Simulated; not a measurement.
## Mo2C monolayer: modes against uniaxial strain along the armchair direction, normal to a, with the width clamped

Aim: how do the optical modes of Mo2C monolayer shift and split under this strain?

Program: an electronic-structure code. Level of theory: DFT PBEsol, scalar-relativistic, plane waves, PAW; PAW set soft_1. Results are calculated unless marked as measured.

Report form: the programs' logs are mostly left out.

## 1. The starting structure

The cell holds 3 atoms: 1 C and 2 Mo. Cell: a = 2.950 Å, b = 2.950 Å, c = 28.600 Å, α = 90.0°, β = 90.0°, γ = 120.0°. Vacuum lies along c. The height across the vacuum is the one that the program set for its solve, not the one typed.

As a file:

```cif
data_structure
_symmetry_space_group_name_H-M 'P 1'
_symmetry_Int_Tables_number 1
_cell_length_a 2.9500
_cell_length_b 2.9500
_cell_length_c 28.6000
_cell_angle_alpha 90.000
_cell_angle_beta 90.000
_cell_angle_gamma 120.000
_cell_volume 215.55
loop_
_atom_site_label
_atom_site_type_symbol
_atom_site_fract_x
_atom_site_fract_y
_atom_site_fract_z
_atom_site_occupancy
C1 C 0.00000 0.00000 0.34965 1
Mo2 Mo 0.33333 0.66667 0.39161 1
Mo3 Mo 0.66667 0.33333 0.30769 1
```

## 2. Relaxation

Harmonic phonons are second derivatives at a point where the forces vanish, and they are wanted at zero stress, so atoms and cell are relaxed first. The program lengthens the typed cell of 20.0 Å along the normal to 28.6 Å, as its cut-off of the electrostatics needs, and moves no atom.

Contents of input.yaml:

```yaml
crystal:
  lattice:
    - [2.95, 0.0, 0.0]
    - [-1.475, 2.55477, 0.0]
    - [0.0, 0.0, 20.0]
  atoms:
    - { symbol: C, position: [0.0, 0.0, 0.5] }
    - { symbol: Mo, position: [0.333333, 0.666667, 0.56] }
    - { symbol: Mo, position: [0.666667, 0.333333, 0.44] }
  periodic: [true, true, false]
kpoints:
  mp_grid: { grid: [18, 18, 1] }
hamiltonian:
  xc: pbesol
  pseudopotentials: { kind: paw, paw: { folder: soft_1 }, xc_functional: pbe }
scf:
  occupations: { method: gaussian, width: 0.1 }
output:
  forces: true
  stress: true
  eigenvalues: true
  write_density: true
  write_potential: true
  elf: true
  volumetric_format: npy
relax:
  adjacent_minimum: "off"
  f_tol: 0.005
  max_steps: 80
  cell: { stress_2d_tol: 0.02 }
```

Started as:

```bash
> dft run input.yaml --threads 4 --pin off --max-ram 16384MiB --backend cpu --events-out ev --progress --plain --runs-dir out
```

Wall time 14 s (4 threads of Arm Neoverse V2, shared host); peak memory 0.57 GiB.

Step by step:

```
step  energy less that of the first step (eV)  largest force component (eV/Å)  volume (Å³)
   1                                   0.0000                          0.4034       215.55
   2                                  -0.0088                          0.0062       213.87
   3                                  -0.0098                          0.0229       214.95
   4                                  -0.0102                          0.0020       216.35
  5*                                  -0.0103                          0.0020       216.35
```

Relaxation steps marked * repeat the geometry before them on a plane-wave basis chosen anew for their cell, so energy and pressure can jump there.

Forces are held to the 12 operations that the run works with; a distortion that breaks them can't arise in this run.

```
cell as run  before  after  change
      a (Å)   2.950  2.956  +0.2 %
      b (Å)   2.950  2.956  +0.2 %
```

The atoms that moved most (Å, along periodic axes as changes of fractional coordinates times the final cell, across vacuum about the mean position):

```
atom     dx     dy      dz  length
 Mo3  0.000  0.000   0.029   0.029
 Mo2  0.000  0.000  -0.029   0.029
```

Final coordinates:

```xyz
3
Lattice="2.9555 0.0000 0.0000 -1.4778 2.5596 0.0000 0.0000 0.0000 28.6000" Properties=species:S:1:pos:R:3
C     0.0000    0.0000   10.0000
Mo    0.0000    1.7064   11.1708
Mo    1.4778    0.8532    8.8292
```

Numbers from this step:

- gap on the k-mesh: 0 eV
- area per atom: 2.522 Å²

Valence density in the ac plane at fractional y = 0.333, with atoms of Mo within 0.2 Å of it. It is the smooth field of the valence electrons, not physical close to the nuclei.

Values in e/Å³, 24 rows by 15 columns, each cell a mean:
```
0.0 0.0 0.0 0.0 0.0 0.0 0.0 0.0 0.0 0.0 0.0 0.0 0.0 0.0 0.0
0.0 0.0 0.0 0.0 0.0 0.0 0.0 0.0 0.0 0.0 0.0 0.0 0.0 0.0 0.0
0.0 0.0 0.0 0.0 0.0 0.0 0.0 0.0 0.0 0.0 0.0 0.0 0.0 0.0 0.0
0.0 0.0 0.0 0.0 0.0 0.0 0.0 0.0 0.0 0.0 0.0 0.0 0.0 0.0 0.0
0.0 0.0 0.0 0.0 0.0 0.0 0.0 0.0 0.0 0.0 0.0 0.0 0.0 0.0 0.0
0.0 0.0 0.0 0.0 0.0 0.0 0.0 0.0 0.0 0.0 0.0 0.0 0.0 0.0 0.0
0.0 0.0 0.0 0.0 0.0 0.0 0.0 0.0 0.0 0.0 0.0 0.0 0.0 0.0 0.0
0.0 0.0 0.0 0.0 0.0 0.0 0.0 0.0 0.0 0.0 0.0 0.0 0.0 0.0 0.0
0.0 0.0 0.0 0.0 0.0 0.0 0.0 0.0 0.0 0.0 0.0 0.0 0.0 0.0 0.0
0.0 0.0 0.0 0.0 0.0 0.0 0.0 0.0 0.0 0.0 0.0 0.0 0.0 0.0 0.0
0.0 0.0 0.0 0.0 0.0 0.0 0.0 0.0 0.0 0.0 0.0 0.0 0.0 0.0 0.0
0.0 0.0 0.0 0.0 0.0 0.0 0.0 0.0 0.0 0.0 0.0 0.0 0.0 0.0 0.0
0.0 0.0 0.0 0.0 0.0 0.0 0.0 0.0 0.0 0.0 0.0 0.0 0.0 0.0 0.0
0.1 0.1 0.1 0.1 0.1 0.1 0.1 0.1 0.1 0.1 0.1 0.1 0.1 0.1 0.1
0.6 0.8 1.0 1.0 0.8 0.6 0.4 0.3 0.2 0.2 0.2 0.2 0.2 0.3 0.4
0.5 0.6 0.7 0.7 0.6 0.5 0.5 0.5 0.6 0.7 0.8 0.7 0.6 0.5 0.5
0.6 0.4 0.3 0.3 0.4 0.6 1.3 2.9 4.8 5.9 6.2 5.9 4.8 2.9 1.3
0.1 0.1 0.1 0.1 0.1 0.1 0.2 0.3 0.5 0.7 0.7 0.7 0.5 0.3 0.2
0.0 0.0 0.0 0.0 0.0 0.0 0.0 0.0 0.0 0.0 0.0 0.0 0.0 0.0 0.0
0.0 0.0 0.0 0.0 0.0 0.0 0.0 0.0 0.0 0.0 0.0 0.0 0.0 0.0 0.0
0.0 0.0 0.0 0.0 0.0 0.0 0.0 0.0 0.0 0.0 0.0 0.0 0.0 0.0 0.0
0.0 0.0 0.0 0.0 0.0 0.0 0.0 0.0 0.0 0.0 0.0 0.0 0.0 0.0 0.0
0.0 0.0 0.0 0.0 0.0 0.0 0.0 0.0 0.0 0.0 0.0 0.0 0.0 0.0 0.0
0.0 0.0 0.0 0.0 0.0 0.0 0.0 0.0 0.0 0.0 0.0 0.0 0.0 0.0 0.0
```
Columns run along a (3.0 Å), rows up along c (28.6 Å). Atoms in or near the plane, at fractional coordinates: Mo at (0.67, 0.31).

ELF in the ac plane at fractional y = 0.333, with atoms of Mo within 0.2 Å of it. It is the smooth field of the valence electrons, not physical close to the nuclei.

Values, 24 rows by 15 columns, each cell a mean:
```
0.00 0.00 0.00 0.00 0.00 0.00 0.00 0.00 0.00 0.00 0.00 0.00 0.00 0.00 0.00
0.00 0.00 0.00 0.00 0.00 0.00 0.00 0.00 0.00 0.00 0.00 0.00 0.00 0.00 0.00
0.00 0.00 0.00 0.00 0.00 0.00 0.00 0.00 0.00 0.00 0.00 0.00 0.00 0.00 0.00
0.00 0.00 0.00 0.00 0.00 0.00 0.00 0.00 0.00 0.00 0.00 0.00 0.00 0.00 0.00
0.00 0.00 0.00 0.00 0.00 0.00 0.00 0.00 0.00 0.00 0.00 0.00 0.00 0.00 0.00
0.00 0.00 0.00 0.00 0.00 0.00 0.00 0.00 0.00 0.00 0.00 0.00 0.00 0.00 0.00
0.00 0.00 0.00 0.00 0.00 0.00 0.00 0.00 0.00 0.00 0.00 0.00 0.00 0.00 0.00
0.00 0.00 0.00 0.00 0.00 0.00 0.00 0.00 0.00 0.00 0.00 0.00 0.00 0.00 0.00
0.00 0.00 0.00 0.00 0.00 0.00 0.00 0.00 0.00 0.00 0.00 0.00 0.00 0.00 0.00
0.00 0.00 0.00 0.00 0.00 0.00 0.00 0.00 0.00 0.00 0.00 0.00 0.00 0.00 0.00
0.00 0.00 0.00 0.00 0.00 0.00 0.00 0.00 0.00 0.00 0.00 0.00 0.00 0.00 0.00
0.01 0.01 0.01 0.01 0.01 0.01 0.01 0.01 0.01 0.01 0.01 0.01 0.01 0.01 0.01
0.11 0.10 0.09 0.09 0.10 0.11 0.12 0.14 0.15 0.17 0.17 0.17 0.15 0.14 0.12
0.23 0.20 0.19 0.19 0.20 0.23 0.28 0.35 0.41 0.46 0.48 0.46 0.41 0.35 0.28
0.24 0.30 0.34 0.34 0.30 0.24 0.21 0.25 0.33 0.41 0.44 0.41 0.33 0.25 0.21
0.41 0.49 0.54 0.54 0.49 0.41 0.33 0.29 0.28 0.28 0.28 0.28 0.28 0.29 0.33
0.24 0.25 0.35 0.35 0.25 0.24 0.43 0.64 0.70 0.62 0.55 0.63 0.70 0.64 0.43
0.23 0.35 0.44 0.44 0.35 0.23 0.17 0.17 0.20 0.22 0.23 0.22 0.20 0.17 0.17
0.12 0.16 0.18 0.18 0.16 0.12 0.08 0.05 0.03 0.02 0.02 0.02 0.03 0.05 0.08
0.01 0.01 0.02 0.02 0.01 0.01 0.01 0.01 0.01 0.01 0.01 0.01 0.01 0.01 0.01
0.00 0.00 0.00 0.00 0.00 0.00 0.00 0.00 0.00 0.00 0.00 0.00 0.00 0.00 0.00
0.00 0.00 0.00 0.00 0.00 0.00 0.00 0.00 0.00 0.00 0.00 0.00 0.00 0.00 0.00
0.00 0.00 0.00 0.00 0.00 0.00 0.00 0.00 0.00 0.00 0.00 0.00 0.00 0.00 0.00
0.00 0.00 0.00 0.00 0.00 0.00 0.00 0.00 0.00 0.00 0.00 0.00 0.00 0.00 0.00
```
Columns run along a (3.0 Å), rows up along c (28.6 Å). Atoms in or near the plane, at fractional coordinates: Mo at (0.67, 0.31).

Electrostatic potential energy in the ac plane at fractional y = 0.333, with atoms of Mo within 0.2 Å of it. With pseudopotentials it is smooth inside the atoms' cores, unlike the true potential.

Ten even steps from '0' (-32 eV) to '9' (0 eV), each cell a mean:
```
999999999999999
999999999999999
999999999999999
999999999999999
999999999999999
999999999999999
999999999999999
999999999999999
999999999999999
999999999999999
999999999999999
999999999999999
999999999999999
888888999999999
421124678888876
766667665555566
478874000000000
899998765555567
999999999999999
999999999999999
999999999999999
999999999999999
999999999999999
999999999999999
```
Columns run along a (3.0 Å; values clipped at the 3rd and 97th percentile), rows up along c (28.6 Å). Atoms in or near the plane, at fractional coordinates: Mo at (0.67, 0.31).

## 3. Tight relaxation

Phonons need small forces and stress, so the relaxation is finished with tight tolerances on 18×18×1 k points.

input.yaml, the sections that differ from step 2:

```yaml
crystal:
  lattice:
    - [2.9555178423, 0.0, 0.0]
    - [-1.4777589212, 2.5595535328, 0.0]
    - [0.0, 0.0, 28.6]
  atoms:
    - { symbol: C, position: [0.0, 0.0, 0.3496503497] }
    - { symbol: Mo, position: [0.3333333333, 0.6666666667, 0.3905873646] }
    - { symbol: Mo, position: [0.6666666667, 0.3333333333, 0.3087133347] }
  periodic: [true, true, false]
scf:
  occupations: { method: methfessel_paxton, width: 0.2 }
output:
  forces: true
  stress: true
  eigenvalues: true
relax:
  adjacent_minimum: "off"
  f_tol: 0.001
  max_steps: 60
  cell: { stress_2d_tol: 0.002 }
# kpoints, hamiltonian: as in step 2
```

It took 15 s on 4 threads; peak memory 0.57 GiB.

Step by step:

```
step  energy less that of the first step (eV)  largest force component (eV/Å)  volume (Å³)
   1                                   0.0000                          0.0156       216.35
   2                                   0.0000                          0.0114       216.54
   3                                   0.0000                          0.0028       217.00
   4                                   0.0000                          0.0032       217.01
   5                                   0.0000                          0.0005       217.00
  6*                                  -0.0001                          0.0005       217.00
```

Relaxation steps marked * repeat the geometry before them on a plane-wave basis chosen anew for their cell, so energy and pressure can jump there. Relaxation step 4 was tried and not accepted.

The run keeps the 12 symmetry operations that it works with, so distortions that break them were not tested.

```
cell as run  before  after  change
      a (Å)   2.956  2.960  +0.1 %
      b (Å)   2.956  2.960  +0.1 %
```

Final coordinates:

```
C Mo
1.0
     2.95990    0.00000    0.00000
    -1.47995    2.56335    0.00000
     0.00000    0.00000   28.60000
C Mo
1 2
Direct
  0.00000 0.00000 0.34965
  0.33333 0.66667 0.39042
  0.66667 0.33333 0.30888
```

This step gave:

```yaml
area_per_atom: 2.529 Å²
```

The largest force component left is 0.53 meV/Å, within the tolerances set.

## 4. Modes at rest

The force constants come from the linear response of the density to a displacement.

The modes at rest are the reference of the series.

input.yaml, the sections that differ from step 3:

```yaml
crystal:
  lattice:
    - [2.959898927, 0.0, 0.0]
    - [-1.4799494635, 2.5633476634, 0.0]
    - [0.0, 0.0, 28.6]
  atoms:
    - { symbol: C, position: [0.0, 0.0, 0.3496503497] }
    - { symbol: Mo, position: [0.3333333333, 0.6666666667, 0.3904164078] }
    - { symbol: Mo, position: [0.6666666667, 0.3333333333, 0.3088842915] }
  periodic: [true, true, false]
output:
  eigenvalues: true
phonons:
  method: dfpt
# kpoints, hamiltonian, scf: as in step 3
# relax: removed
```

Run time: 75 s. Hardware: 4 threads; peak memory 1.5 GiB.

Numbers from this step:

```
sum-rule residual before enforcement                    : 9.58e-5 eV/Å²
point group                                             : -3m
highest optical mode at the zone centre (no LO-TO term) : 669.7 cm⁻¹
lowest optical zone-centre mode                         : 165.0 cm⁻¹
```

Patterns of degenerate modes are one choice out of their space. Modes at Γ, with each element's share of the kinetic energy:

```
mode  frequency (cm⁻¹)  symmetry  C %  Mo %
   1               0.0  acoustic    6    94
   2               0.0  acoustic    6    94
   3               0.0  acoustic    6    94
   4             165.0        Eg    0   100
   5             165.0        Eg    0   100
   6             223.0       A1g    0   100
   7             648.0        Eu   94     6
   8             648.0        Eu   94     6
   9             669.7       A2u   94     6
```

Displacements in mode 5 (165.0 cm⁻¹), the largest set to 1:
```
C1   0.00  0.00  0.00
Mo2 -0.37 -1.00  0.00
Mo3  0.37  1.00  0.00
```

Displacements in mode 9 (669.7 cm⁻¹), the largest set to 1:
```
C1   0.00  0.00  1.00
Mo2  0.00  0.00 -0.06
Mo3  0.00  0.00 -0.06
```

Before it was imposed, the acoustic sum rule was missed by 9.6e-5 eV/Å². Small misses are needed for a sound result but don't prove that mesh and cutoff are converged. The lowest optical mode is real, 165 cm⁻¹.

## 5. Relaxation of a member: uniaxial strain of +5 % along the armchair direction, normal to a, with the width clamped

The cell takes a uniaxial strain of +5 % along the armchair direction, normal to a, with the width clamped. The cell is held, and the atoms relax in it.

input.yaml, the sections that differ from step 4:

```yaml
crystal:
  lattice:
    - [2.959898927, 0.0, 0.0]
    - [-1.4799494635, 2.6915150465, 0.0]
    - [0.0, 0.0, 28.6]
  atoms:
    - { symbol: C, position: [0.0, 0.0, 0.3496503497] }
    - { symbol: Mo, position: [0.3346143603, 0.6692287206, 0.3888602322] }
    - { symbol: Mo, position: [0.6653856397, 0.3307712794, 0.3104404672] }
  periodic: [true, true, false]
output:
  forces: true
  stress: true
  eigenvalues: true
relax:
  adjacent_minimum: "off"
  f_tol: 0.001
  max_steps: 60
# kpoints, hamiltonian, scf: as in step 4
# phonons: removed
```

The job ended after 27 s (4 threads; peak memory 0.71 GiB; 1.8 min of CPU time).

Relaxation path:

```
step  energy less that of the first step (eV)  largest force component (eV/Å)
   1                                   0.0000                          0.2126
   2                                  -0.0021                          0.0254
   3                                  -0.0022                          0.0145
   4                                  -0.0022                          0.0001
   5                                  -0.0022                          0.0001
```

The run keeps the 4 symmetry operations that it works with, so distortions that break them were not tested.

The atoms that moved most (Å):

```
atom     dx      dy      dz  length
 Mo3  0.000  -0.003   0.010   0.010
 Mo2  0.000   0.003  -0.010   0.010
```

The relaxed structure:

```xyz
3
Lattice="2.9599 0.0000 0.0000 -1.4799 2.6915 0.0000 0.0000 0.0000 28.6000" Properties=species:S:1:pos:R:3
C     0.0000    0.0000   10.0000
Mo    0.0000    1.8045   11.1116
Mo    1.4799    0.8870    8.8884
```

This step gave:

```yaml
area_per_atom: 2.656 Å²
```

The largest force component left is 0.15 meV/Å.

## 6. Modes of this member: uniaxial strain of +5 % along the armchair direction, normal to a, with the width clamped

The zone-centre modes follow for uniaxial strain of +5 % along the armchair direction, normal to a, with the width clamped.

input.yaml, the sections that differ from step 5:

```yaml
crystal:
  lattice:
    - [2.959898927, 0.0, 0.0]
    - [-1.4799494635, 2.6915150465, 0.0]
    - [0.0, 0.0, 28.6]
  atoms:
    - { symbol: C, position: [0.0, 0.0, 0.3496503497] }
    - { symbol: Mo, position: [0.3352248404, 0.6704496807, 0.3885189632] }
    - { symbol: Mo, position: [0.6647751596, 0.3295503193, 0.3107817362] }
  periodic: [true, true, false]
output:
  eigenvalues: true
phonons:
  method: dfpt
# kpoints, hamiltonian, scf: as in step 5
# relax: removed
```

Run time: 1.8 min. Hardware: 4 threads; peak memory 1.6 GiB.

Numbers from this step:

```yaml
sum_rule_residual_before_enforcement: 3.02e-5 eV/Å²
point_group: 2/m
highest_optical_mode_at_the_zone_centre_no_lo_to_term: 684.3 cm⁻¹
lowest_optical_zone_centre_mode: 159.1 cm⁻¹
```

Patterns of degenerate modes are one choice out of their space. Modes at Γ, with each element's share of the kinetic energy:

```
mode  frequency (cm⁻¹)  symmetry  C %  Mo %
   1               0.0  acoustic    6    94
   2               0.0  acoustic    6    94
   3               0.0  acoustic    6    94
   4             159.1        Ag    0   100
   5             184.3        Bg    0   100
   6             251.9        Ag    0   100
   7             559.7        Bu   94     6
   8             660.4        Bu   94     6
   9             684.3        Au   94     6
```

The lowest optical mode is real, 159 cm⁻¹, and the highest lies at 684.3 cm⁻¹.

For the highest optical mode at the zone centre (no LO-TO term), step 4 gave 670 cm⁻¹; this run, with strain 5 %, gives 684 cm⁻¹ (+2 %).

## 7. A member of the series: uniaxial strain of -3 % along the armchair direction, normal to a, with the width clamped

The cell takes a uniaxial strain of -3 % along the armchair direction, normal to a, with the width clamped. The cell is held, and the atoms relax in it.

input.yaml, the sections that differ from step 6:

```yaml
crystal:
  lattice:
    - [2.959898927, 0.0, 0.0]
    - [-1.4799494635, 2.4864472336, 0.0]
    - [0.0, 0.0, 28.6]
  atoms:
    - { symbol: C, position: [0.0, 0.0, 0.3496503497] }
    - { symbol: Mo, position: [0.3346938563, 0.6693877126, 0.3914172019] }
    - { symbol: Mo, position: [0.6653061437, 0.3306122874, 0.3078834974] }
  periodic: [true, true, false]
output:
  forces: true
  stress: true
  eigenvalues: true
relax:
  adjacent_minimum: "off"
  f_tol: 0.001
  max_steps: 60
# kpoints, hamiltonian, scf: as in step 6
# phonons: removed
```

It took 38 s on 4 threads; peak memory 0.68 GiB.

Relaxation path:

```
step  energy less that of the first step (eV)  largest force component (eV/Å)
   1                                   0.0000                          0.2556
   2                                  -0.0042                          0.0977
   3                                  -0.0052                          0.0057
   4                                  -0.0052                          0.0080
   5                                  -0.0052                          0.0058
   6                                  -0.0052                          0.0080
   7                                  -0.0052                          0.0001
   8                                  -0.0052                          0.0001
```

Relaxation steps 4, 6 were tried and not accepted.

The run keeps the 4 symmetry operations that it works with, so distortions that break them were not tested.

The atoms that moved most (Å):

```
atom     dx      dy      dz  length
 Mo3  0.000  -0.008  -0.020   0.021
 Mo2  0.000   0.008   0.020   0.021
```

Final coordinates:

```cif
data_structure
_symmetry_space_group_name_H-M 'P 1'
_symmetry_Int_Tables_number 1
_cell_length_a 2.9599
_cell_length_b 2.8936
_cell_length_c 28.6000
_cell_angle_alpha 90.000
_cell_angle_beta 90.000
_cell_angle_gamma 120.761
_cell_volume 210.49
loop_
_atom_site_label
_atom_site_type_symbol
_atom_site_fract_x
_atom_site_fract_y
_atom_site_fract_z
_atom_site_occupancy
C1 C 0.00000 0.00000 0.34965 1
Mo2 Mo 0.33624 0.67248 0.39210 1
Mo3 Mo 0.66376 0.32752 0.30720 1
```

Numbers from this step:

```
area per atom : 2.453 Å²
```

The largest force component left is 0.075 meV/Å.

[end of part 1 of 2]

[Logs are printed without paths, hosts, clocks, repeated set-up lines and the standing remarks that a program may print on its own settings, such as how far it seeks lower states.]

[Hosts, paths, dates, database ids (printed as entryN), source tags and the programs' standing remarks are cut or masked in the printed files.]
